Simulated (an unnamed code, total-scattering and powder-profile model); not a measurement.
# Local structure from G(r)

The sample is crystalline Li2ScBr4. Simulated PDF in the usual small-box form: Gaussian pair peaks weighted by bi bj/⟨b⟩² (atomic numbers for X-rays), the baseline −4πρ₀r, resolution damping and a Fourier cut at Qmax. Settings: X-ray weights (bi = Z), Uiso Br 0.0035, Sc 0.0034, Li 0.0051 Å², Qmax 24 Å⁻¹, Qdamp 0.06 Å⁻¹, Qbroad 0.017 Å⁻¹, δ₂ 2.5 Å², r up to 8.0 Å.

r in Å, G in Å⁻²: 0.90 -0.3, 1.00 -0.5, 1.10 -0.4, 1.20 -0.5, 1.30 -0.6, 1.40 -0.5, 1.50 -0.7, 1.60 -0.6, 1.70 -0.7, 1.80 -0.8, 1.90 -0.7, 2.00 -0.9, 2.10 -0.9, 2.20 -0.8, 2.30 -0.9, 2.40 -0.3, 2.50 -0.5, 2.60 -1.1, 2.70 1.0, 2.80 2.8, 2.90 0.9, 3.00 -1.4, 3.10 -1.3, 3.20 -1.2, 3.30 -1.6, 3.40 -1.3, 3.50 -1.4, 3.60 -1.7, 3.70 -1.0, 3.80 -0.5, 3.90 3.5, 4.00 9.7, 4.10 7.4, 4.20 -0.2, 4.30 -2.0, 4.40 -1.5, 4.50 -2.1, 4.60 -0.7, 4.70 1.8, 4.80 2.4, 4.90 1.0, 5.00 -0.7, 5.10 -1.8, 5.20 -2.1, 5.30 -1.8, 5.40 -2.0, 5.50 -1.5, 5.60 0.4, 5.70 0.5, 5.80 -1.3, 5.90 -2.2, 6.00 -2.4, 6.10 -1.3, 6.20 0.7, 6.30 2.0, 6.40 0.8, 6.50 -1.7, 6.60 -2.3, 6.70 -2.3, 6.80 -0.9, 6.90 5.6, 7.00 8.4, 7.10 2.2, 7.20 -2.5, 7.30 -1.1, 7.40 1.4, 7.50 1.6, 7.60 0.1, 7.70 -0.2, 7.80 -0.6, 7.90 -1.9, 8.00 -0.3

**Question.** Assign the peaks at low r and give the coordination.

| maximum (Å) | G (Å⁻²) | heaviest pairs near it |
| --- | --- | --- |
| 2.44 | -0.1 | Br–Li 2.422 Å, 1.5 per Br on average |
| 2.80 | 2.8 | Br–Sc 2.803 Å, 1.5 per Br on average |
| 4.03 | 10.2 | Br–Br 4.023 to 4.043 Å, 7.5 per Br on average |

Weights bi bj/⟨b⟩² an atom pair: Br–Br 2.15, Br–Sc 1.29, Br–Li 0.18, Sc–Sc 0.77, Sc–Li 0.11, Li–Li 0.02.

Further pairs under 3.3 Å, not among the heaviest above: Br–Li 2.631 Å, 0.5 per Br; Li–Li 3.064 Å, 3 per Li.

Below the shortest distance G follows −4πρ₀r with ρ₀ = 0.0338 Å⁻³, a slope of -0.425 Å⁻³. The cut at Qmax adds ripples of period 2π/Qmax = 0.26 Å.

The structure:

Space group R-3m (no. 166), a = 4.0426 Å, c = 43.8907 Å.

| site | atom | x | y | z |
| --- | --- | --- | --- | --- |
| 6c | Br | 0 | 0 | 0.8707 |
| 6c | Br | 2/3 | 1/3 | 0.7020 |
| 3a | Sc | 0 | 0 | 0 |
| 6c | Li | 0 | 0 | 0.8107 |

A made-up structure: cell and coordinates come from a PBE relaxation of a made-up starting structure.

Cost of the run (unnamed code, cell relaxation, PBE, Li2ScBr4, 7 atoms, k-mesh 7×7×7, cutoff 420 eV): 31 s of wall time on 4 threads of Intel Xeon 6975P-C (Granite Rapids), shared host.

[A formula made up here can match a known compound.]
